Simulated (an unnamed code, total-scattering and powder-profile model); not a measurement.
# Local structure from G(r)

The sample is crystalline CaGa2GeSe4. Simulated PDF in the usual small-box form: Gaussian pair peaks weighted by bi bj/⟨b⟩² (atomic numbers for X-rays), the baseline −4πρ₀r, resolution damping and a Fourier cut at Qmax. Settings: X-ray weights (bi = Z), Uiso Se 0.0082, Ge 0.0083, Ga 0.0067, Ca 0.0085 Å², Qmax 27 Å⁻¹, Qdamp 0.005 Å⁻¹, Qbroad 0.017 Å⁻¹, δ₂ 1 Å², r up to 8.0 Å.

r in Å, G in Å⁻²: 0.90 -0.4, 1.00 -0.5, 1.10 -0.5, 1.20 -0.6, 1.30 -0.6, 1.40 -0.7, 1.50 -0.7, 1.60 -0.8, 1.70 -0.8, 1.80 -0.9, 1.90 -0.9, 2.00 -1.0, 2.10 -1.0, 2.20 -0.8, 2.30 -0.1, 2.40 0.4, 2.50 -0.1, 2.60 -0.8, 2.70 -1.1, 2.80 -0.8, 2.90 -0.1, 3.00 0.9, 3.10 1.1, 3.20 0.2, 3.30 -0.7, 3.40 0.0, 3.50 1.3, 3.60 1.9, 3.70 2.0, 3.80 2.7, 3.90 3.5, 4.00 2.8, 4.10 0.6, 4.20 -1.3, 4.30 -2.0, 4.40 -2.2, 4.50 -2.2, 4.60 -2.3, 4.70 -2.3, 4.80 -2.3, 4.90 -2.2, 5.00 -1.6, 5.10 -0.2, 5.20 1.1, 5.30 1.2, 5.40 1.0, 5.50 1.0, 5.60 1.0, 5.70 0.9, 5.80 0.4, 5.90 -0.3, 6.00 -0.4, 6.10 -0.4, 6.20 -0.3, 6.30 1.5, 6.40 3.7, 6.50 3.1, 6.60 0.9, 6.70 -0.3, 6.80 -1.0, 6.90 -1.6, 7.00 -2.0, 7.10 -2.0, 7.20 -1.6, 7.30 -0.8, 7.40 0.9, 7.50 2.5, 7.60 1.8, 7.70 -0.5, 7.80 -2.0, 7.90 -2.0, 8.00 -1.0

Q: Which pairs make the first peaks, at what distances and how many?

| maximum (Å) | G (Å⁻²) | heaviest pairs near it |
| --- | --- | --- |
| 2.41 | 0.4 | Se–Ge 2.410 Å, 1 per Se on average |
| 3.07 | 1.2 | Se–Ga 3.097 Å, 2 per Se on average |
| 3.91 | 3.5 | Se–Se 3.863 to 3.971 Å, 9 per Se on average; Se–Ge 4.014 Å, 1 per Se on average |

Weights bi bj/⟨b⟩² an atom pair: Se–Se 1.18, Se–Ge 1.11, Se–Ga 1.08, Se–Ca 0.70, Ge–Ge 1.05, Ge–Ga 1.02, Ge–Ca 0.66, Ga–Ga 0.98, Ga–Ca 0.63, Ca–Ca 0.41.

Further pairs under 3.3 Å, not among the heaviest above: Se–Ca 2.924 Å, 1 per Se.

Some elements scatter nearly alike (Se and Ge; Se and Ga; Ge and Ga), so their split among the neighbours comes from the model, not from G(r).

Below the shortest distance G follows −4πρ₀r with ρ₀ = 0.0393 Å⁻³, a slope of -0.494 Å⁻³. The cut at Qmax adds ripples of period 2π/Qmax = 0.23 Å.

The structure:

Space group I-42m (no. 121), a = 7.5299 Å, c = 7.1834 Å.

| site | atom | x | y | z |
| --- | --- | --- | --- | --- |
| 8i | Se | 0.8167 | 0.1833 | 0.1969 |
| 2a | Ge | 0 | 0 | 0 |
| 4c | Ga | 1/2 | 0 | 0 |
| 2b | Ca | 0 | 0 | 1/2 |

A made-up structure: cell and coordinates come from a PBE relaxation of a made-up starting structure.

The run (unnamed code, cell relaxation, PBE, CaGa2GeSe4, 8 atoms, k-mesh 5×5×5, cutoff 420 eV) took 40 s on 4 threads of Arm Neoverse V2, shared host.

[A formula made up here can match a known compound.]
